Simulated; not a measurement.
**Simulated STM of Ru(0001)-c(4x2)-C, fcc site**

What would an STM show on Ru(0001)-c(4x2)-C, fcc site at several biases?

Calculated with an electronic-structure code; plane-wave DFT, PBE, built-in PAW, in the first sound run; inputs show where later runs differ.

## (1) Set-up

The cell holds 17 atoms: 16 Ru and 1 C. Its edges and angles: a = 5.400 Å, b = 4.677 Å, c = 25.057 Å, α = 90.0°, β = 90.0°, γ = 90.0°. Vacuum lies along c.

## (2) Relaxing the slab

The structure is relaxed first, because levels and dipoles at a surface follow the positions of the outer atoms.

File input.yaml:

```yaml
crystal:
  lattice:
    - [5.4, 0.0, 0.0]
    - [0.0, 4.6765371804, 0.0]
    - [0.0, 0.0, 25.0570087587]
  atoms:
    - { symbol: Ru, position: [0.0, 0.33333333, 0.3392264449] }
    - { symbol: Ru, position: [0.25, 0.83333333, 0.3392264449] }
    - { symbol: Ru, position: [0.5, 0.33333333, 0.3392264449] }
    - { symbol: Ru, position: [0.75, 0.83333333, 0.3392264449] }
    - { symbol: Ru, position: [0.0, 0.0, 0.4245678366] }
    - { symbol: Ru, position: [0.25, 0.5, 0.4245678366] }
    - { symbol: Ru, position: [0.5, 0.0, 0.4245678366] }
    - { symbol: Ru, position: [0.75, 0.5, 0.4245678366] }
    - { symbol: Ru, position: [0.0, 0.33333333, 0.5099092283] }
    - { symbol: Ru, position: [0.25, 0.83333333, 0.5099092283] }
    - { symbol: Ru, position: [0.5, 0.33333333, 0.5099092283] }
    - { symbol: Ru, position: [0.75, 0.83333333, 0.5099092283] }
    - { symbol: Ru, position: [0.0, 0.0, 0.59525062] }
    - { symbol: Ru, position: [0.25, 0.5, 0.59525062] }
    - { symbol: Ru, position: [0.5, 0.0, 0.59525062] }
    - { symbol: Ru, position: [0.75, 0.5, 0.59525062] }
    - { symbol: C, position: [0.25, 0.1666666667, 0.6607735551] }
kpoints:
  mp_grid: { grid: [5, 6, 1] }
hamiltonian:
  xc: pbe
scf:
  occupations: { method: fermi_dirac, width: 0.1 }
  convergence: { dr2_threshold: 1.0e-08 }
efield:
  axis: 3
  dipole_correction: true
  ramp_position: 0.97
  ramp_width: 0.06
relax:
  f_tol: 0.015
  max_steps: 90
  constraints: [{ sites: [0, 1, 2, 3, 4, 5, 6, 7] }]
output:
  write_potential: true
  write_density: true
  volumetric_format: npy
```

Started as:

```bash
> dft run input.yaml --threads 4 --pin off --max-ram 6144MiB --backend cpu --events-out ev --progress --plain --runs-dir out
```

Numbers of over 12 decimals in the logs are rounded to 6 here.

Output:

```text
Engine: dft, x86_64-unknown-linux-gnu
Pseudopotentials: kind: paw
Pseudopotential: Ru, paw, valence charge 16, recommended cutoff 420 eV (normal), Ru.paw
Pseudopotential: C, paw, valence charge 4, recommended cutoff 420 eV (normal), C.paw
Functional definition: PBE
  parameter kappa = 0.804
  parameter beta = 0.066725
  exchange = pbe_x(kappa = kappa, mu = beta*pi^2/3)
  correlation = pbe_c(beta = beta)
Crystal: 17 atoms, lattice volume = 632.772 Å³
Basis set: ecut = 420 eV, 12299 PW (Γ), exchange–correlation on 80×64×360 points (8 copies of the dense FFT grid, shifted against one another)
Bands: 156, of which v1, the nominal top of the filled ones, is band 130 counted from 1 (129 counted from 0)
Symmetry: 2 space group operations
Space group: Pm (ITA 6), of the structure as read, at distance tolerance 8.6e-5 Å
k-points: 12 of 30 (time reversal used)
Non-local potential: Ru, projectors of the file, l = 0: 3, l = 1: 2, l = 2: 2, l = 3: 1
Non-local potential: C, projectors of the file, l = 0: 2, l = 1: 2, l = 2: 1
PAW form: soft (Blöchl's): semilocal exchange-correlation on the pseudo side does not see the compensation charge
PAW one-centre angular grid: Ru, 590 points (default); XC on 64 Gauss nodes
PAW one-centre angular grid: C, 110 points (default); XC on 64 Gauss nodes
Initial density: superposition of atomic densities (neutral atoms: chi_scale 0, normalization atom), corrected by the library's trained network
Initial wavefunctions: pseudopotential atomic-orbital guess
Functional: x = pbe(κ = 0.804, μ = 0.219515), c = pbe(β = 0.066725)
SCF iter   1: F=—  HF=-94299.447735 eV  |F-HF|=—  |Δ(HF+E_count)|=         —  Δρ=8.89e-3  dr2=2.05e0  ethr=1.77e-3  p=-0.153 e·Å  D=-4.38e-2 V/Å  ΔV_dip=1.10 eV  dr2_dipole=1.46e-1  V_vac-E_F(+/−)=5.80/4.70 eV  ⟨swp⟩=8.1  Hψ=8374  notcnv=0
efield: sawtooth ramp at fractional position 0.9700 (set: `efield.ramp_position`, or a place that a band, a saddle search or an elastic batch's reference lends), width 0.0600; the density the first Hamiltonian is built on has a dipole p = -0.153 e·Å; the dipole correction subtracts the counter field D = -4.38e-2 V/Å, which shifts the + side's vacuum level by +1.10 eV against the − side's; the planar-averaged density in the ramp window peaks in size at 1.6e-5 e/Å³
preconditioner: auto → LDOS  [metal: Δε(μ)=0.006 eV  Ē_g=4.395 eV  σ=0.100 eV  W_gap=0.01  n_scr=140 (ndim 8)  ℏωp=17.0 eV  f_vac=0.581  D(μ)=19.93/eV (n_scr^D=144)  β→1.0]
SCF iter   2: F=—  HF=-94299.413275 eV  |F-HF|=—  |Δ(HF+E_count)|=   3.45e-2  Δρ=2.58e-3  dr2=6.19e-2  ethr=7.87e-4  p=-0.145 e·Å  D=-4.14e-2 V/Å  ΔV_dip=1.04 eV  dr2_dipole=3.06e-3  V_vac-E_F(+/−)=5.99/4.96 eV  ⟨swp⟩=1.7  Hψ=2179  notcnv=0
SCF iter   3: F=—  HF=-94299.408475 eV  |F-HF|=—  |Δ(HF+E_count)|=   4.80e-3  Δρ=6.86e-4  dr2=5.33e-3  ethr=2.38e-5  p=-0.141 e·Å  D=-4.03e-2 V/Å  ΔV_dip=1.01 eV  dr2_dipole=7.43e-4  V_vac-E_F(+/−)=6.03/5.02 eV  ⟨swp⟩=2.0  Hψ=2635  notcnv=0
SCF iter   4: F=—  HF=-94299.408360 eV  |F-HF|=—  |Δ(HF+E_count)|=   1.15e-4  Δρ=1.81e-4  dr2=3.34e-4  ethr=2.05e-6  p=-0.140 e·Å  D=-4.01e-2 V/Å  ΔV_dip=1.00 eV  dr2_dipole=3.21e-5  V_vac-E_F(+/−)=6.04/5.03 eV  ⟨swp⟩=2.3  Hψ=3112  notcnv=0
SCF iter   5: F=—  HF=-94299.408362 eV  |F-HF|=—  |Δ(HF+E_count)|=   2.41e-6  Δρ=6.71e-5  dr2=5.92e-5  ethr=1.29e-7  p=-0.139 e·Å  D=-3.98e-2 V/Å  ΔV_dip=1.00 eV  dr2_dipole=4.23e-7  V_vac-E_F(+/−)=6.04/5.04 eV  ⟨swp⟩=2.6  Hψ=3250  notcnv=0
SCF iter   6: F=—  HF=-94299.408431 eV  |F-HF|=—  |Δ(HF+E_count)|=   6.94e-5  Δρ=3.11e-5  dr2=1.32e-5  ethr=2.28e-8  p=-0.139 e·Å  D=-3.96e-2 V/Å  ΔV_dip=0.99 eV  dr2_dipole=8.58e-7  V_vac-E_F(+/−)=6.04/5.05 eV  ⟨swp⟩=2.8  Hψ=3325  notcnv=0
SCF iter   7: F=—  HF=-94299.408443 eV  |F-HF|=—  |Δ(HF+E_count)|=   1.16e-5  Δρ=1.12e-5  dr2=1.57e-6  ethr=5.06e-9  p=-0.138 e·Å  D=-3.96e-2 V/Å  ΔV_dip=0.99 eV  dr2_dipole=2.76e-7  V_vac-E_F(+/−)=6.04/5.05 eV  ⟨swp⟩=2.4  Hψ=2932  notcnv=0
SCF iter   8: F=—  HF=-94299.408444 eV  |F-HF|=—  |Δ(HF+E_count)|=   8.12e-7  Δρ=5.24e-6  dr2=2.41e-7  ethr=6.03e-10  p=-0.138 e·Å  D=-3.95e-2 V/Å  ΔV_dip=0.99 eV  dr2_dipole=3.48e-9  V_vac-E_F(+/−)=6.04/5.05 eV  ⟨swp⟩=3.0  Hψ=3784  notcnv=0
SCF iter   9: F=—  HF=-94299.408444 eV  |F-HF|=—  |Δ(HF+E_count)|=   3.01e-7  Δρ=1.54e-6  dr2=2.42e-8  ethr=9.26e-11  p=-0.138 e·Å  D=-3.95e-2 V/Å  ΔV_dip=0.99 eV  dr2_dipole=8.32e-12  V_vac-E_F(+/−)=6.04/5.05 eV  ⟨swp⟩=2.5  Hψ=3203  notcnv=0
SCF iter  10: F=-94299.408444 eV  HF=-94299.408444 eV  |F-HF|=2.21e-8  |Δ(HF+E_count)|=   3.75e-8  Δρ=5.98e-7  dr2=2.99e-9  ethr=3.85e-12  p=-0.138 e·Å  D=-3.95e-2 V/Å  ΔV_dip=0.99 eV  dr2_dipole=4.57e-11  V_vac-E_F(+/−)=6.04/5.05 eV  ⟨swp⟩=10.2  Hψ=13437  notcnv=0
SCF 1 converged in 10 iterations: F = -94299.408444 eV  dr2 = 2.99e-9
  greatest PAW one-centre occupation: 0.998 electrons in one spin orbital (limit 2), on the Ru atom at site 15 (counted from 0), in its partial waves of l = 0
relax step   1: F+E_penalty+E_count = -94299.40844416 eV  Δ(F+E_penalty+E_count) = +0.000e0 eV  max|allowed force component| = 4.394e0 eV/Å  Δτ_max = 0.0000 Å  (10 SCF iters, accepted)
Initial density: handed on by an earlier stage of this run
Initial wavefunctions: those handed on with the density
iter 1 solved again at ethr=3.25e-4 eV; its pass at ethr=3.10e-3 eV (dr2=8.46e-1 eV) is discarded
SCF iter   1: F=—  HF=-94300.524555 eV  |F-HF|=—  |Δ(HF+E_count)|=         —  Δρ=7.64e-3  dr2=8.98e-1  ethr=3.25e-4  p=-0.138 e·Å  D=-3.95e-2 V/Å  ΔV_dip=0.99 eV  dr2_dipole=1.40e-1  V_vac-E_F(+/−)=6.04/5.05 eV  ⟨swp⟩=2.0  Hψ=6236  notcnv=0
efield: sawtooth ramp at fractional position 0.9700 (set: `efield.ramp_position`, or a place that a band, a saddle search or an elastic batch's reference lends), width 0.0600; the density the first Hamiltonian is built on has a dipole p = -0.138 e·Å; the dipole correction subtracts the counter field D = -3.95e-2 V/Å, which shifts the + side's vacuum level by +0.99 eV against the − side's; the planar-averaged density in the ramp window peaks in size at 8.5e-7 e/Å³
preconditioner: auto → LDOS  [metal: Δε(μ)=0.019 eV  Ē_g=4.455 eV  σ=0.100 eV  W_gap=0.05  n_scr=140 (ndim 8)  ℏωp=17.0 eV  f_vac=0.583  D(μ)=19.80/eV (n_scr^D=140)  β→1.0]
SCF iter   2: F=—  HF=-94300.480961 eV  |F-HF|=—  |Δ(HF+E_count)|=   4.36e-2  Δρ=5.30e-3  dr2=3.17e-1  ethr=3.25e-4  p=-0.114 e·Å  D=-3.26e-2 V/Å  ΔV_dip=0.82 eV  dr2_dipole=1.95e-2  V_vac-E_F(+/−)=5.85/5.03 eV  ⟨swp⟩=3.2  Hψ=3872  notcnv=0
[...]
SCF 3 converged in 10 iterations: F = -94300.847481 eV  dr2 = 5.29e-9
relax step   3: F+E_penalty+E_count = -94300.84748108 eV  Δ(F+E_penalty+E_count) = -4.175e-1 eV  max|allowed force component| = 7.322e-1 eV/Å  Δτ_max = 0.1949 Å  (10 SCF iters, accepted)
[...]
relax step   4: F+E_penalty+E_count = -94300.93091183 eV  Δ(F+E_penalty+E_count) = -8.343e-2 eV  max|allowed force component| = 2.291e-1 eV/Å  Δτ_max = 0.1500 Å  (10 SCF iters, accepted)
[...]
relax step   5: F+E_penalty+E_count = -94300.94560610 eV  Δ(F+E_penalty+E_count) = -1.469e-2 eV  max|allowed force component| = 3.922e-2 eV/Å  Δτ_max = 0.0376 Å  (9 SCF iters, accepted)
SCF iter   1: F=—  HF=-94300.945966 eV  |F-HF|=—  |Δ(HF+E_count)|=         —  Δρ=2.46e-4  dr2=5.55e-4  ethr=6.30e-6  p=-0.052 e·Å  D=-1.48e-2 V/Å  ΔV_dip=0.37 eV  dr2_dipole=8.46e-5  V_vac-E_F(+/−)=5.43/5.06 eV  ⟨swp⟩=2.0  Hψ=2849  notcnv=0
efield: sawtooth ramp at fractional position 0.9700 (set: `efield.ramp_position`, or a place that a band, a saddle search or an elastic batch's reference lends), width 0.0600; the density the first Hamiltonian is built on has a dipole p = -0.052 e·Å; the dipole correction subtracts the counter field D = -1.48e-2 V/Å, which shifts the + side's vacuum level by +0.37 eV against the − side's; the planar-averaged density in the ramp window peaks in size at 8.0e-7 e/Å³
preconditioner: auto → LDOS  [metal: Δε(μ)=0.010 eV  Ē_g=4.544 eV  σ=0.100 eV  W_gap=0.03  n_scr=140 (ndim 8)  ℏωp=17.0 eV  f_vac=0.587  D(μ)=19.30/eV (n_scr^D=140)  β→1.0]
SCF iter   2: F=—  HF=-94300.945920 eV  |F-HF|=—  |Δ(HF+E_count)|=   4.62e-5  Δρ=1.20e-4  dr2=9.19e-5  ethr=2.14e-7  p=-0.052 e·Å  D=-1.48e-2 V/Å  ΔV_dip=0.37 eV  dr2_dipole=3.05e-6  V_vac-E_F(+/−)=5.43/5.06 eV  ⟨swp⟩=3.4  Hψ=3969  notcnv=0
SCF iter   3: F=—  HF=-94300.945884 eV  |F-HF|=—  |Δ(HF+E_count)|=   3.59e-5  Δρ=4.25e-5  dr2=1.55e-5  ethr=3.53e-8  p=-0.052 e·Å  D=-1.48e-2 V/Å  ΔV_dip=0.37 eV  dr2_dipole=4.69e-8  V_vac-E_F(+/−)=5.43/5.06 eV  ⟨swp⟩=2.4  Hψ=3383  notcnv=0
SCF iter   4: F=—  HF=-94300.945884 eV  |F-HF|=—  |Δ(HF+E_count)|=   4.99e-8  Δρ=1.10e-5  dr2=9.95e-7  ethr=5.95e-9  p=-0.052 e·Å  D=-1.48e-2 V/Å  ΔV_dip=0.37 eV  dr2_dipole=2.06e-8  V_vac-E_F(+/−)=5.43/5.06 eV  ⟨swp⟩=3.0  Hψ=3785  notcnv=0
SCF iter   5: F=—  HF=-94300.945884 eV  |F-HF|=—  |Δ(HF+E_count)|=   2.02e-7  Δρ=2.63e-6  dr2=4.19e-8  ethr=3.83e-10  p=-0.052 e·Å  D=-1.48e-2 V/Å  ΔV_dip=0.37 eV  dr2_dipole=2.46e-9  V_vac-E_F(+/−)=5.43/5.06 eV  ⟨swp⟩=2.2  Hψ=3402  notcnv=0
SCF iter   6: F=-94300.945885 eV  HF=-94300.945885 eV  |F-HF|=1.20e-7  |Δ(HF+E_count)|=   2.64e-7  Δρ=1.02e-6  dr2=6.18e-9  ethr=3.85e-12  p=-0.052 e·Å  D=-1.48e-2 V/Å  ΔV_dip=0.37 eV  dr2_dipole=1.08e-10  V_vac-E_F(+/−)=5.43/5.06 eV  ⟨swp⟩=10.8  Hψ=14536  notcnv=0
SCF 6 converged in 6 iterations: F = -94300.945885 eV  dr2 = 6.18e-9
relax step   6: F+E_penalty+E_count = -94300.94588467 eV  Δ(F+E_penalty+E_count) = -2.786e-4 eV  max|allowed force component| = 1.373e-2 eV/Å  Δτ_max = 0.0059 Å  (6 SCF iters, accepted)
NSCF: frozen V_eff on 12 k-points
the band table was solved once a step of the walk had ended and its energy, with any forces and stress, was formed, with the checks that follow a solve (7203 applications of the Hamiltonian). They found nothing against the state; the energy, forces and stress were not computed again (output.eigenvalues in the input reference)
WARN: The input density's exchange-correlation potential varies sharply where the density is thin. Do not read a vacuum level from v_tot or v_xc, or from such a field of the output density. On a cell that repeats whose density bears no net charge and no dipole along the vacuum's axis use v_es (v_loc + v_h of the components); under efield.dipole_correction with no amplitude use v_es + v_field, which holds any external [...]
SCF converged after 6 iterations
Free energy (F): -94300.945885 eV
Harris-Foulkes:  -94300.945885 eV  (|F-HF|=1.20e-7)
Internal energy: -94300.316111 eV  (E = F + TS)
E sigma→0 (E₀):  -94300.630998 eV
Entropy (-TS):   -0.629774 eV (-37.046 meV/atom)
Fermi energy:    4.844965 eV
Dipole field:    D = -0.014826 V/Å  (p = -0.051845 e·Å, saw-weighted, corrected)
Work function:   Φ+ = 5.4336 eV   Φ− = 5.0621 eV
Levels:          The Fermi level and band energies are counted from a zero that moves with the ramp; work functions are not
--- Per-component energies (eV) ---
  E_band       = -5608.470825
  E_kinetic    = 8302.437377
  E_local      = -459259.075768  (includes V_loc(G=0)·N_el)
  E_nonlocal   = 5524.031455
  E_hartree    = 223627.589624
  E_xc         = -3085.849214
  E_vxc        = -3871.851428  (∫ρ·V_xc dr)
  E_paw        = -55472.610204  (= ΣΔE_a)
  E_vpaw       = -3556.306628  (= ΣTr[D̂ρ^β])
  E_aug_tail   = -0.003030  (compensation charges beyond the density's cutoff)
  E_efield     = 0.000384  (sawtooth field / dipole correction)
  E_vefield    = -2.881304  (∫n·V_field dr)
  E_ewald      = 186063.163264
  E_smearing   = -0.629774  (= −TS)
  E_closure    = -0.000000  (closes the sum)
  Σ components = -94300.945885   (vs F -94300.945885, Δ=0.00e0)
--- Forces (eV/Å), atoms counted from 1 ---
  atom   1  Ru    -0.00501045     0.01112149     0.60641790
  atom   2  Ru     0.00000000    -0.02749461     0.38373126
  atom   3  Ru     0.00501045     0.01112149     0.60641790
  atom   4  Ru     0.00000000     0.00510382     0.47510789
  atom   5  Ru     0.00071537     0.07777963    -0.52928513
  atom   6  Ru     0.00000000    -0.02393958    -0.40517593
  atom   7  Ru    -0.00071537     0.07777963    -0.52928513
  atom   8  Ru     0.00000000    -0.13136420    -0.60528487
  atom   9  Ru    -0.01008920     0.00110964    -0.00196621
  atom  10  Ru     0.00000000    -0.01373314    -0.00348310
  atom  11  Ru     0.01008920     0.00110964    -0.00196621
  atom  12  Ru     0.00000000     0.00649235     0.00212895
  atom  13  Ru    -0.00273451     0.00334567     0.00031656
  atom  14  Ru     0.00000000     0.00406183     0.00493968
  atom  15  Ru     0.00273451     0.00334567     0.00031656
  atom  16  Ru     0.00000000    -0.00038890    -0.00447491
  atom  17  C      0.00000000    -0.00544825     0.00155178
  max |Σ_I F_I| component: 6.99e-6 eV/Å
--- Band table (eV; the first three rows and the last of 12) ---
  k-point 0: bands = [... 126 lower, 4.7675, 4.8490, 4.9517, 4.9655, 5.0784, 5.0870, 5.3324, 5.4375, ... 22 higher]
  k-point 1: bands = [... 126 lower, 4.6105, 4.8664, 4.8921, 5.1138, 5.1415, 5.2398, 5.2416, 5.4018, ... 22 higher]
  k-point 2: bands = [... 126 lower, 4.7850, 4.8383, 5.0417, 5.1063, 5.1850, 5.2431, 5.3512, 5.3672, ... 22 higher]
  k-point 11: bands = [... 126 lower, 4.4771, 4.6024, 4.6710, 4.8551, 4.8794, 4.9888, 5.0574, 5.1944, ... 22 higher]
--- Relaxed structure (6 steps of the walk, 6 accepted, 0 SCFs on fresh bases) ---
  F+E_penalty+E_count = -94300.94588467 eV   max|allowed force component| = 1.373e-2 eV/Å
  atoms:
    - { symbol: Ru, position: [0.0, 0.33333333, 0.3392264449] }
    - { symbol: Ru, position: [0.25, 0.83333333, 0.3392264449] }
    - { symbol: Ru, position: [0.5, 0.33333333, 0.3392264449] }
    - { symbol: Ru, position: [0.750000, 0.83333333, 0.3392264449] }
    - { symbol: Ru, position: [0.0, 0.0, 0.424568] }
    - { symbol: Ru, position: [0.25, 0.5, 0.424568] }
    - { symbol: Ru, position: [0.5, 0.0, 0.424568] }
    - { symbol: Ru, position: [0.750000, 0.5, 0.424568] }
    - { symbol: Ru, position: [-0.000200103, 0.332584, 0.510763] }
    - { symbol: Ru, position: [0.25, 0.835286, 0.509457] }
    - { symbol: Ru, position: [0.500200, 0.332584, 0.510763] }
    - { symbol: Ru, position: [0.750000, 0.831048, 0.508449] }
    - { symbol: Ru, position: [-0.010239, -0.00720744, 0.597399] }
    - { symbol: Ru, position: [0.25, 0.503410, 0.597953] }
    - { symbol: Ru, position: [0.510239, -0.00720744, 0.597399] }
    - { symbol: Ru, position: [0.750000, 0.508279, 0.592739] }
    - { symbol: C, position: [0.25, 0.159367, 0.640070] }
```

The job ended after 4.3 min (4 threads of Intel Xeon Platinum 8259CL at 2.50GHz (Skylake/Cascade Lake), shared host; peak memory 2.4 GiB).

The steps of the relaxation:

```tsv
step	energy less that of the first step (eV)	largest force component (eV/Å)
1	0.0000	4.3937
2	-1.0216	3.0866
3	-1.4390	0.7322
4	-1.5225	0.2291
5	-1.5372	0.0392
6	-1.5374	0.0137
```

The run keeps the 2 symmetry operations that it works with, so distortions that break them were not tested.

The atoms that moved most (Å):

```tsv
atom	dx	dy	dz	length
C17	0.000	-0.034	-0.519	0.520
Ru13	-0.055	-0.034	0.054	0.084
Ru15	0.055	-0.034	0.054	0.084
Ru16	0.000	0.039	-0.063	0.074
Ru14	0.000	0.016	0.068	0.070
Ru12	0.000	-0.011	-0.037	0.038
Ru11	0.001	-0.004	0.021	0.022
Ru9	-0.001	-0.004	0.021	0.022
```

Numbers from this step:

- energy at zero smearing: -94300.6310 eV
- work function, upper face: 5.434 eV
- work function, lower face: 5.062 eV
- dipole along the normal: -0.05184 e·Å
- step between the vacuum levels: 0.3715 eV

The relaxation took 6 steps and lowered the energy by 1.5 eV; the largest force on the free atoms ends at 0.014 eV/Å.

The work function of the upper face is 5.43 eV.

(Continued in part 2 of 3.)

[Logs are printed without paths, hosts, clocks, repeated set-up lines and the standing remarks that a program may print on its own settings, such as how far it seeks lower states.]

[Hosts, paths, dates, database ids (printed as entryN), source tags and the programs' standing remarks are cut or masked in the printed files.]
